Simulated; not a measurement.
# HfZnIn in the AlB2 type: lattice stability ahead of a resistivity run

The plan: relax HfZnIn in the AlB2 type, check its phonons, and, if the lattice is stable, compute its Eliashberg function and ρ(T).

Method: DFT PBE, scalar-relativistic, plane waves, PAW; PAW set soft_1.

The structure was built from a prototype and need not be the compound's stable phase.

## Step 1: Starting point

It takes space group P-6m2 (No. 187, hexagonal). The conventional cell has a = 4.122 Å, b = 4.122 Å, c = 4.328 Å, α = 90.00°, β = 90.00°, γ = 120.00°. Nearest to Hf lie 6 In at 3.22 Å and 6 Zn at 3.22 Å. Nearest to In lie 3 Zn at 2.38 Å and 6 Hf at 3.22 Å. Zn has 3 In at 2.38 Å and 6 Hf at 3.22 Å nearest. Farther neighbours are not listed.

## Step 2: Relaxation

The structure is brought to rest under this functional.

File input.yaml:

```yaml
crystal:
  lattice:
    - [4.12172, 0.0, 0.0]
    - [-2.06086, 3.56951, 0.0]
    - [0.0, 0.0, 4.3278]
  atoms:
    - { symbol: Hf, position: [0.0, 0.0, 0.0] }
    - { symbol: In, position: [0.33333333, 0.66666667, 0.5] }
    - { symbol: Zn, position: [0.66666667, 0.33333333, 0.5] }
kpoints:
  mp_grid: { grid: [9, 9, 8] }
hamiltonian:
  xc: pbe
  pseudopotentials: { kind: paw, paw: { folder: soft_1 } }
scf:
  occupations: { method: gaussian, width: 0.1 }
output:
  forces: true
  stress: true
  eigenvalues: true
relax:
  adjacent_minimum: "off"
  f_tol: 0.005
  max_steps: 80
  cell: { stress_tol: 0.05 }
```

The run is started by

```bash
$ dft run input.yaml --threads 4 --pin off --max-ram 12288MiB --backend cpu --events-out ev --progress --plain --runs-dir out
```

Numbers of over 12 decimals in the logs are rounded to 6 here.

The log of the run:

```text
Engine: dft, x86_64-unknown-linux-gnu
Pseudopotentials: kind: paw
Pseudopotential: Hf, paw, valence charge 26, recommended cutoff 420 eV (normal), soft_1/Hf.paw
Pseudopotential: In, paw, valence charge 13, recommended cutoff 420 eV (normal), soft_1/In.paw
Pseudopotential: Zn, paw, valence charge 12, recommended cutoff 420 eV (normal), soft_1/Zn.paw
Functional definition: PBE
  parameter kappa = 0.804
  parameter beta = 0.066725
  exchange = pbe_x(kappa = kappa, mu = beta*pi^2/3)
  correlation = pbe_c(beta = beta)
Crystal: 3 atoms, lattice volume = 63.673 Å³
Basis set: ecut = 420 eV, 1203 PW (Γ), exchange–correlation on 60×60×60 points (8 copies of the dense FFT grid, shifted against one another)
Bands: 31, of which v1, the nominal top of the filled ones, is band 26 counted from 1 (25 counted from 0)
Symmetry: 12 space group operations
Space group: P-6m2 (ITA 187), of the structure as read, at distance tolerance 4.0e-5 Å
k-points: 60 of 648 (time reversal used)
Non-local potential: Hf, projectors of the file, l = 0: 3, l = 1: 2, l = 2: 2, l = 3: 3
Non-local potential: In, projectors of the file, l = 0: 2, l = 1: 2, l = 2: 2, l = 3: 1
Non-local potential: Zn, projectors of the file, l = 0: 2, l = 1: 2, l = 2: 3, l = 3: 1
PAW form: soft (Blöchl's): semilocal exchange-correlation on the pseudo side does not see the compensation charge
PAW one-centre angular grid: Hf, 590 points (default); XC on 64 Gauss nodes
PAW one-centre angular grid: In, 590 points (default); XC on 64 Gauss nodes
PAW one-centre angular grid: Zn, 590 points (default); XC on 64 Gauss nodes
Initial density: superposition of atomic densities (chi_scale 0.1, normalization cell, long waves kept (reshape's long-wave potential 0.00 eV rms))
Initial wavefunctions: pseudopotential atomic-orbital guess
Functional: x = pbe(κ = 0.804, μ = 0.219515), c = pbe(β = 0.066725)
SCF iter   1: F=—  HF=-24638.996800 eV  |F-HF|=—  |Δ(HF+E_count)|=         —  Δρ=7.21e-2  dr2=3.11e0  ethr=3.10e-3  ⟨swp⟩=5.7  Hψ=7694  notcnv=0
preconditioner: auto → Kerker (q_TF=auto, 2.629 Å⁻¹)  [metal: Δε(μ)=0.051 eV  Ē_g=14.728 eV  σ=0.100 eV  W_gap=0.26  n_scr=20 (ndim 8)  ℏωp=32.6 eV  f_vac=0.000  D(μ)=1.79/eV (n_scr^D=8)]
SCF iter   2: F=—  HF=-24638.351934 eV  |F-HF|=—  |Δ(HF+E_count)|=   6.45e-1  Δρ=2.84e-2  dr2=3.15e-1  ethr=3.10e-3  ⟨swp⟩=2.4  Hψ=3859  notcnv=0  defer=63
SCF iter   3: F=—  HF=-24638.242039 eV  |F-HF|=—  |Δ(HF+E_count)|=   1.10e-1  Δρ=1.62e-2  dr2=1.84e-1  ethr=6.18e-4  ⟨swp⟩=2.0  Hψ=3163  notcnv=0  defer=64
SCF iter   4: F=—  HF=-24638.229221 eV  |F-HF|=—  |Δ(HF+E_count)|=   1.28e-2  Δρ=8.02e-3  dr2=3.45e-2  ethr=3.61e-4  ⟨swp⟩=2.0  Hψ=2613  notcnv=0  defer=64
SCF iter   5: F=—  HF=-24638.231148 eV  |F-HF|=—  |Δ(HF+E_count)|=   1.93e-3  Δρ=2.77e-3  dr2=3.39e-3  ethr=6.77e-5  ⟨swp⟩=2.0  Hψ=3662  notcnv=0  defer=64
SCF iter   6: F=—  HF=-24638.230437 eV  |F-HF|=—  |Δ(HF+E_count)|=   7.12e-4  Δρ=8.53e-4  dr2=4.33e-4  ethr=6.65e-6  ⟨swp⟩=2.0  Hψ=3278  notcnv=0  defer=64
SCF iter   7: F=—  HF=-24638.230269 eV  |F-HF|=—  |Δ(HF+E_count)|=   1.68e-4  Δρ=3.98e-4  dr2=1.11e-4  ethr=8.48e-7  ⟨swp⟩=2.0  Hψ=3282  notcnv=0  defer=64
SCF iter   8: F=—  HF=-24638.230268 eV  |F-HF|=—  |Δ(HF+E_count)|=   1.08e-6  Δρ=1.91e-4  dr2=2.70e-5  ethr=2.18e-7  ⟨swp⟩=2.0  Hψ=2964  notcnv=0  defer=64
SCF iter   9: F=—  HF=-24638.230282 eV  |F-HF|=—  |Δ(HF+E_count)|=   1.45e-5  Δρ=4.06e-5  dr2=2.14e-6  ethr=5.30e-8  ⟨swp⟩=2.0  Hψ=2337  notcnv=0  defer=64
SCF iter  10: F=-24638.230282 eV  HF=-24638.230282 eV  |F-HF|=3.92e-8  |Δ(HF+E_count)|=   5.00e-7  Δρ=8.67e-6  dr2=6.87e-8  ethr=1.96e-10  ⟨swp⟩=9.5  Hψ=9292  notcnv=0
SCF 1 converged in 10 iterations: F = -24638.230282 eV  dr2 = 6.87e-8
  greatest PAW one-centre occupation: 0.998 electrons in one spin orbital (limit 2), on the Hf atom at site 0 (counted from 0), in its partial waves of l = 3
relax step   1: F+E_penalty+E_count = -24638.23028183 eV  Δ(F+E_penalty+E_count) = +0.000e0 eV  max|allowed force component| = 1.357e-16 eV/Å  Δτ_max = 0.0000 Å  P = +1.358 GPa  Ω = 63.673 Å³  (10 SCF iters, dr2 threshold 1.00e-7 eV, accepted)
Crystal: 3 atoms, lattice volume = 63.019 Å³
Basis set: ecut = 420 eV, 1207 PW (Γ), exchange–correlation on 60×60×60 points (8 copies of the dense FFT grid, shifted against one another)
Initial density: handed on by an earlier stage of this run
Initial wavefunctions: those handed on with the density
iter 1 solved again at ethr=2.40e-5 eV; its pass at ethr=3.10e-3 eV (dr2=1.22e-2 eV) is discarded
SCF iter   1: F=—  HF=-24638.597743 eV  |F-HF|=—  |Δ(HF+E_count)|=         —  Δρ=3.63e-3  dr2=1.29e-2  ethr=2.40e-5  ⟨swp⟩=2.1  Hψ=11705  notcnv=0
preconditioner: auto → Kerker (q_TF=auto, 2.634 Å⁻¹)  [metal: Δε(μ)=0.034 eV  Ē_g=15.299 eV  σ=0.100 eV  W_gap=0.19  n_scr=20 (ndim 8)  ℏωp=32.7 eV  f_vac=0.000  D(μ)=1.28/eV (n_scr^D=8)]
SCF iter   2: F=—  HF=-24638.595681 eV  |F-HF|=—  |Δ(HF+E_count)|=   2.06e-3  Δρ=2.14e-3  dr2=4.68e-3  ethr=2.40e-5  ⟨swp⟩=1.7  Hψ=1911  notcnv=0
SCF iter   3: F=—  HF=-24638.594853 eV  |F-HF|=—  |Δ(HF+E_count)|=   8.28e-4  Δρ=5.36e-4  dr2=1.65e-4  ethr=9.17e-6  ⟨swp⟩=2.0  Hψ=3250  notcnv=0
SCF iter   4: F=—  HF=-24638.594701 eV  |F-HF|=—  |Δ(HF+E_count)|=   1.52e-4  Δρ=4.33e-4  dr2=9.75e-5  ethr=3.24e-7  ⟨swp⟩=3.0  Hψ=3924  notcnv=0
SCF iter   5: F=—  HF=-24638.594690 eV  |F-HF|=—  |Δ(HF+E_count)|=   1.07e-5  Δρ=1.87e-4  dr2=2.31e-5  ethr=1.91e-7  ⟨swp⟩=2.0  Hψ=3279  notcnv=0
SCF iter   6: F=—  HF=-24638.594686 eV  |F-HF|=—  |Δ(HF+E_count)|=   4.76e-6  Δρ=8.83e-5  dr2=4.31e-6  ethr=4.52e-8  ⟨swp⟩=2.0  Hψ=2651  notcnv=0
SCF iter   7: F=—  HF=-24638.594684 eV  |F-HF|=—  |Δ(HF+E_count)|=   1.46e-6  Δρ=3.41e-5  dr2=7.18e-7  ethr=8.46e-9  ⟨swp⟩=2.0  Hψ=2889  notcnv=0
SCF iter   8: F=-24638.594684 eV  HF=-24638.594684 eV  |F-HF|=2.05e-8  |Δ(HF+E_count)|=   3.40e-8  Δρ=7.11e-6  dr2=5.61e-8  ethr=5.88e-10  ⟨swp⟩=7.9  Hψ=10989  notcnv=0
SCF 2 converged in 8 iterations: F = -24638.594684 eV  dr2 = 5.61e-8
relax step   2: F+E_penalty+E_count = -24638.59468419 eV  Δ(F+E_penalty+E_count) = -3.644e-1 eV  max|allowed force component| = 2.664e-16 eV/Å  Δτ_max = 0.0000 Å  P = -0.053 GPa  Ω = 63.019 Å³  energy of the carried Pulay correction = +1.948e-4 eV  (8 SCF iters, dr2 threshold 3.00e-7 eV, accepted)
Crystal: 3 atoms, lattice volume = 61.553 Å³
Basis set: ecut = 420 eV, 1195 PW (Γ), exchange–correlation on 60×60×60 points (8 copies of the dense FFT grid, shifted against one another)
iter 1 solved again at ethr=5.76e-5 eV; its pass at ethr=3.10e-3 eV (dr2=2.94e-2 eV) is discarded
[...]
relax step   3: F+E_penalty+E_count = -24638.85087145 eV  Δ(F+E_penalty+E_count) = -2.562e-1 eV  max|allowed force component| = 8.519e-17 eV/Å  Δτ_max = 0.0000 Å  P = +0.163 GPa  Ω = 61.553 Å³  energy of the carried Pulay correction = +6.507e-4 eV  (8 SCF iters, dr2 threshold 3.00e-7 eV, accepted)
[... from here on, the SCF cycles and remarks between the steps are left out ...]
relax step   4: F+E_penalty+E_count = -24639.10198877 eV  Δ(F+E_penalty+E_count) = -2.511e-1 eV  max|allowed force component| = 2.267e-16 eV/Å  Δτ_max = 0.0000 Å  P = +0.092 GPa  Ω = 60.326 Å³  energy of the carried Pulay correction = +1.040e-3 eV  (8 SCF iters, dr2 threshold 3.00e-7 eV, accepted)
relax step   5: F+E_penalty+E_count = -24639.34386917 eV  Δ(F+E_penalty+E_count) = -2.419e-1 eV  max|allowed force component| = 1.349e-16 eV/Å  Δτ_max = 0.0000 Å  P = +0.739 GPa  Ω = 58.881 Å³  energy of the carried Pulay correction = +1.509e-3 eV  (8 SCF iters, dr2 threshold 3.00e-7 eV, accepted)
relax step   6: F+E_penalty+E_count = -24639.48175626 eV  Δ(F+E_penalty+E_count) = -1.379e-1 eV  max|allowed force component| = 8.712e-17 eV/Å  Δτ_max = 0.0000 Å  P = -3.563 GPa  Ω = 60.864 Å³  energy of the carried Pulay correction = +8.453e-4 eV  (9 SCF iters, dr2 threshold 3.00e-7 eV, accepted)
relax step   7: F+E_penalty+E_count = -24639.42698108 eV  Δ(F+E_penalty+E_count) = +5.478e-2 eV  max|allowed force component| = 8.597e-17 eV/Å  Δτ_max = 0.0000 Å  P = +6.448 GPa  Ω = 55.326 Å³  energy of the carried Pulay correction = +2.720e-3 eV  (9 SCF iters, dr2 threshold 3.00e-7 eV, rejected (line search))
relax step   8: F+E_penalty+E_count = -24639.50934221 eV  Δ(F+E_penalty+E_count) = -2.759e-2 eV  max|allowed force component| = 1.311e-16 eV/Å  Δτ_max = 0.0000 Å  P = +0.004 GPa  Ω = 58.563 Å³  energy of the carried Pulay correction = +1.605e-3 eV  (13 SCF iters, accepted)
relax step   9: F+E_penalty+E_count = -24639.50957840 eV  Δ(F+E_penalty+E_count) = -2.362e-4 eV  max|allowed force component| = 1.230e-16 eV/Å  Δτ_max = 0.0000 Å  P = -0.004 GPa  Ω = 58.560 Å³  energy of the carried Pulay correction = +1.606e-3 eV  (5 SCF iters, dr2 threshold 2.23e-7 eV, accepted)
relax step  10: F+E_penalty+E_count = -24639.50960333 eV  Δ(F+E_penalty+E_count) = -2.493e-5 eV  max|allowed force component| = 8.558e-17 eV/Å  Δτ_max = 0.0000 Å  P = +0.002 GPa  Ω = 58.554 Å³  energy of the carried Pulay correction = +1.607e-3 eV  (6 SCF iters, dr2 threshold 2.25e-8 eV, accepted)
relax step  11: F+E_penalty+E_count = -24639.51168719 eV  Δ(F+E_penalty+E_count) = -2.084e-3 eV  max|allowed force component| = 6.630e-17 eV/Å  Δτ_max = 0.0000 Å  P = +0.086 GPa  Ω = 58.554 Å³  stress off target by 1.46e-1 GPa  SCF on the basis re-selected at this cell (its energy is not comparable with the rows above)  (8 SCF iters)
relax step  12: F+E_penalty+E_count = -24639.51172291 eV  Δ(F+E_penalty+E_count) = -3.572e-5 eV  max|allowed force component| = 7.517e-17 eV/Å  Δτ_max = 0.0000 Å  P = -0.001 GPa  Ω = 58.604 Å³  energy of the carried Pulay correction = -1.936e-5 eV  (5 SCF iters, dr2 threshold 5.30e-8 eV, accepted)
iter 1 solved again at ethr=1.01e-7 eV; its pass at ethr=3.10e-3 eV (dr2=5.13e-5 eV) is discarded
SCF iter   1: F=—  HF=-24639.511758 eV  |F-HF|=—  |Δ(HF+E_count)|=         —  Δρ=5.21e-6  dr2=1.20e-8  ethr=1.01e-7  ⟨swp⟩=3.2  Hψ=12875  notcnv=0
eigensolver tolerance schedule: the retry pair's looser diagonalisation over-reported the residual by 4285.63 of it (diagonalisation noise at 0.16 of the residual, at the tolerance the schedule requests for it); recorded, not acted on — ethr = c·dr2/N_el stays at c = 1.0e-1
preconditioner: auto → Kerker (q_TF=auto, 2.666 Å⁻¹)  [metal: Δε(μ)=0.010 eV  Ē_g=15.396 eV  σ=0.100 eV  W_gap=0.06  n_scr=20 (ndim 8)  ℏωp=34.0 eV  f_vac=0.000  D(μ)=1.99/eV (n_scr^D=8)]
SCF iter   2: F=—  HF=-24639.511746 eV  |F-HF|=—  |Δ(HF+E_count)|=   1.13e-5  Δρ=5.64e-6  dr2=1.00e-8  ethr=2.35e-11  ⟨swp⟩=3.2  Hψ=4326  notcnv=0
SCF iter   3: F=—  HF=-24639.511746 eV  |F-HF|=—  |Δ(HF+E_count)|=  8.84e-10  Δρ=2.18e-6  dr2=2.59e-9  ethr=1.96e-11  ⟨swp⟩=2.0  Hψ=2639  notcnv=0
SCF iter   4: F=—  HF=-24639.511746 eV  |F-HF|=—  |Δ(HF+E_count)|=  4.55e-10  Δρ=7.62e-7  dr2=4.56e-10  ethr=5.07e-12  ⟨swp⟩=2.0  Hψ=2405  notcnv=0
SCF iter   5: F=—  HF=-24639.511746 eV  |F-HF|=—  |Δ(HF+E_count)|=  9.46e-11  Δρ=4.96e-7  dr2=1.42e-10  ethr=1.00e-12  ⟨swp⟩=2.0  Hψ=2979  notcnv=0
SCF iter   6: F=—  HF=-24639.511746 eV  |F-HF|=—  |Δ(HF+E_count)|=    0.00e0  Δρ=2.63e-7  dr2=3.68e-11  ethr=1.00e-12  ⟨swp⟩=2.0  Hψ=2598  notcnv=0
SCF iter   7: F=-24639.511746 eV  HF=-24639.511746 eV  |F-HF|=3.64e-12  |Δ(HF+E_count)|=  3.27e-11  Δρ=6.42e-8  dr2=3.82e-12  ethr=1.00e-12  ⟨swp⟩=6.2  Hψ=9495  notcnv=0
SCF 13 converged in 7 iterations: F = -24639.511746 eV  dr2 = 3.82e-12
relax step  13: F+E_penalty+E_count = -24639.51174641 eV  Δ(F+E_penalty+E_count) = -2.350e-5 eV  max|allowed force component| = 7.479e-17 eV/Å  Δτ_max = 0.0000 Å  P = -0.001 GPa  Ω = 58.604 Å³  stress off target by 6.81e-3 GPa  SCF on the basis re-selected at this cell (its energy is not comparable with the rows above)  (7 SCF iters)
basis re-selected at this cell: Δ(F+E_penalty+E_count) = -2.350e-5 eV, ΔP = +0.000 GPa vs the last step (what re-selecting the basis moved, of the pressure what is left beyond the Pulay correction that the steps carried, after the strain that the cell walked since its last selection, with what the two solves' SCF thresholds leave and, on support functions, any second-order correction that the steps lacked; it is no m [...]
SCF converged after 7 iterations
Free energy (F): -24639.511746 eV
Harris-Foulkes:  -24639.511746 eV  (|F-HF|=3.64e-12)
Internal energy: -24639.501798 eV  (E = F + TS)
E sigma→0 (E₀):  -24639.506772 eV
Entropy (-TS):   -0.009948 eV (-3.316 meV/atom)
Fermi energy:    14.604268 eV
--- Per-component energies (eV) ---
  E_band       = 10.357712
  E_kinetic    = 774.640659
  E_local      = -9491.843443  (includes V_loc(G=0)·N_el)
  E_nonlocal   = 1200.439250
  E_hartree    = 4336.268460
  E_xc         = -488.319861
  E_vxc        = -396.051842  (∫ρ·V_xc dr)
  E_paw        = -13800.468149  (= ΣΔE_a)
  E_vpaw       = -749.363896  (= ΣTr[D̂ρ^β])
  E_aug_tail   = 0.000008  (compensation charges beyond the density's cutoff)
  E_ewald      = -7170.218722
  E_smearing   = -0.009948  (= −TS)
  E_closure    = -0.000000  (closes the sum)
  Σ components = -24639.511746   (vs F -24639.511746, Δ=0.00e0)
--- Forces (eV/Å), atoms counted from 1 ---
  atom   1  Hf    -0.00000000    -0.00000000     0.00000000
  atom   2  In     0.00000000    -0.00000000     0.00000000
  atom   3  Zn    -0.00000000     0.00000000     0.00000000
  max |Σ_I F_I| component: 4.11e-17 eV/Å
--- Stress (GPa, compression-positive) ---
        0.002452       0.000000       0.000000
        0.000000       0.002452       0.000000
        0.000000       0.000000      -0.006813
  P = ⅓ Tr σ = -0.0006 GPa (-0.006 kbar)
--- Band table (eV; the first three rows and the last of 60) ---
  k-point 0: bands = [... 22 lower, 12.4517, 12.4517, 13.5219, 15.1241, 17.3384, 17.3384, 17.6614, 17.6614, ... 1 higher]
  k-point 1: bands = [... 22 lower, 12.7111, 12.7111, 13.7965, 15.3071, 16.1281, 16.1281, 17.6629, 19.0022, ... 1 higher]
  k-point 2: bands = [... 22 lower, 13.3861, 13.4504, 13.4504, 15.0407, 15.0407, 15.8737, 16.7521, 19.5383, ... 1 higher]
  k-point 59: bands = [... 22 lower, 10.2589, 12.2683, 13.1298, 13.1854, 15.3327, 17.6415, 17.7334, 17.7800, ... 1 higher]
--- Relaxed structure (11 steps of the walk, 10 accepted, 2 SCFs on fresh bases) ---
  F+E_penalty+E_count = -24639.51174641 eV   max|allowed force component| = 7.479e-17 eV/Å   (the final SCF, on the basis selected at the relaxed cell)
  cell:  # Å, volume = 58.6037 Å³
    - [4.580751, 0, 0.0]
    - [-2.290376, 3.967047, 0.0]
    - [0.0, 0.0, 3.224935]
  atoms:
    - { symbol: Hf, position: [0, 0, 0.0] }
    - { symbol: In, position: [0.333333, 0.666667, 0.5] }
    - { symbol: Zn, position: [0.666667, 0.333333, 0.5] }
```

Run time: 90 s. Hardware: 4 threads of Intel Xeon Platinum 8488C (Sapphire Rapids), shared host; peak memory 0.58 GiB; 5.8 min of CPU time.

Relaxation path:

```
step  energy less that of the first step (eV)  largest force component (eV/Å)  pressure (GPa)  volume (Å³)
   1                                   0.0000                          0.0000            1.36        63.67
   2                                  -0.3644                          0.0000           -0.05        63.02
   3                                  -0.6206                          0.0000            0.16        61.55
   4                                  -0.8717                          0.0000            0.09        60.33
   5                                  -1.1136                          0.0000            0.74        58.88
   6                                  -1.2515                          0.0000           -3.56        60.86
   7                                  -1.1967                          0.0000            6.45        55.33
   8                                  -1.2791                          0.0000            0.00        58.56
   9                                  -1.2793                          0.0000            0.00        58.56
  10                                  -1.2793                          0.0000            0.00        58.55
 11*                                  -1.2814                          0.0000            0.09        58.55
  12                                  -1.2814                          0.0000            0.00        58.60
 13*                                  -1.2815                          0.0000            0.00        58.60
```

Relaxation steps marked * repeat the geometry before them on a plane-wave basis chosen anew for their cell, so energy and pressure can jump there. Relaxation step 7 was tried and not accepted.

Forces are held to the 12 operations that the run works with; a distortion that breaks them can't arise in this run.

```
     cell as run  before  after   change
           a (Å)   4.122  4.581  +11.1 %
           b (Å)   4.122  4.581  +11.1 %
           c (Å)   4.328  3.225  -25.5 %
volume (Å³/atom)   21.22  19.53   -8.0 %
```

Final coordinates:

```xyz
3
Lattice="4.5808 0.0000 0.0000 -2.2904 3.9670 0.0000 0.0000 0.0000 3.2249" Properties=species:S:1:pos:R:3 pbc="T T T"
Hf    0.0000    0.0000    0.0000
In    0.0000    2.6447    1.6125
Zn    2.2904    1.3223    1.6125
```

Numbers from this step:

```yaml
pressure: -6.37e-4 GPa
volume_per_atom: 19.53 Å³/atom
metallic_on_mesh: yes
gap_on_the_k_mesh: 0 eV
```

The largest force is now zero by symmetry and the largest stress component 0.0068 GPa.

## Step 3: Relaxing tightly for phonons

No force is left; the cell is relaxed once more with another smearing and tight thresholds.

input.yaml, the sections that differ from step 2:

```yaml
crystal:
  lattice:
    - [4.5807512076, 0.0, 0.0]
    - [-2.2903756038, 3.9670469142, 0.0]
    - [0.0, 0.0, 3.2249353892]
  atoms:
    - { symbol: Hf, position: [0.0, 0.0, 0.0] }
    - { symbol: In, position: [0.3333333333, 0.6666666667, 0.5] }
    - { symbol: Zn, position: [0.6666666667, 0.3333333333, 0.5] }
kpoints:
  mp_grid: { grid: [6, 6, 8] }
scf:
  occupations: { method: methfessel_paxton, width: 0.2 }
relax:
  adjacent_minimum: "off"
  f_tol: 0.001
  max_steps: 60
  cell: { stress_tol: 0.01 }
# hamiltonian, output: as in step 2
```

The log of the run:

```text
[the first part of the log is left out]
  E_vxc        = -396.043003  (∫ρ·V_xc dr)
  E_paw        = -13800.475869  (= ΣΔE_a)
  E_vpaw       = -749.373270  (= ΣTr[D̂ρ^β])
  E_aug_tail   = 0.000008  (compensation charges beyond the density's cutoff)
  E_ewald      = -7169.608667
  E_smearing   = -0.006798  (= −TS)
  E_closure    = -0.000000  (closes the sum)
  Σ components = -24639.509888   (vs F -24639.509888, Δ=0.00e0)
[...]
--- Stress (GPa, compression-positive) ---
       -0.000064       0.000000       0.000000
        0.000000      -0.000064       0.000000
        0.000000       0.000000       0.000402
  P = ⅓ Tr σ = 0.0001 GPa (0.001 kbar)
--- Band table (eV; the first three rows and the last of 35) ---
[...]
--- Relaxed structure (3 steps of the walk, 3 accepted, 1 SCFs on fresh bases) ---
[...]
cell:  # Å, volume = 58.6184 Å³
    - [4.581334, 0.0, 0.0]
    - [-2.290667, 3.967551, 0.0]
    - [0.0, 0.0, 3.224926]
  atoms:
    - { symbol: Hf, position: [0, 0, 0.0] }
    - { symbol: In, position: [0.333333, 0.666667, 0.5] }
    - { symbol: Zn, position: [0.666667, 0.333333, 0.5] }
```

It took 9.7 s on 4 threads; peak memory 0.53 GiB.

Little changed from the start: no atom moved by 0.005 Å and no cell edge by 0.1 %.

This step gave:

```
pressure        : 9.13e-5 GPa
volume per atom : 19.54 Å³/atom
```

The largest force is now zero by symmetry and the largest stress component 4.0e-4 GPa, small enough for phonons.

[end of part 1 of 3]

[Logs are printed without paths, hosts, clocks, repeated set-up lines and the standing remarks that a program may print on its own settings, such as how far it seeks lower states.]

[Hosts, paths, dates, database ids (printed as entryN), source tags and the programs' standing remarks are cut or masked in the printed files.]
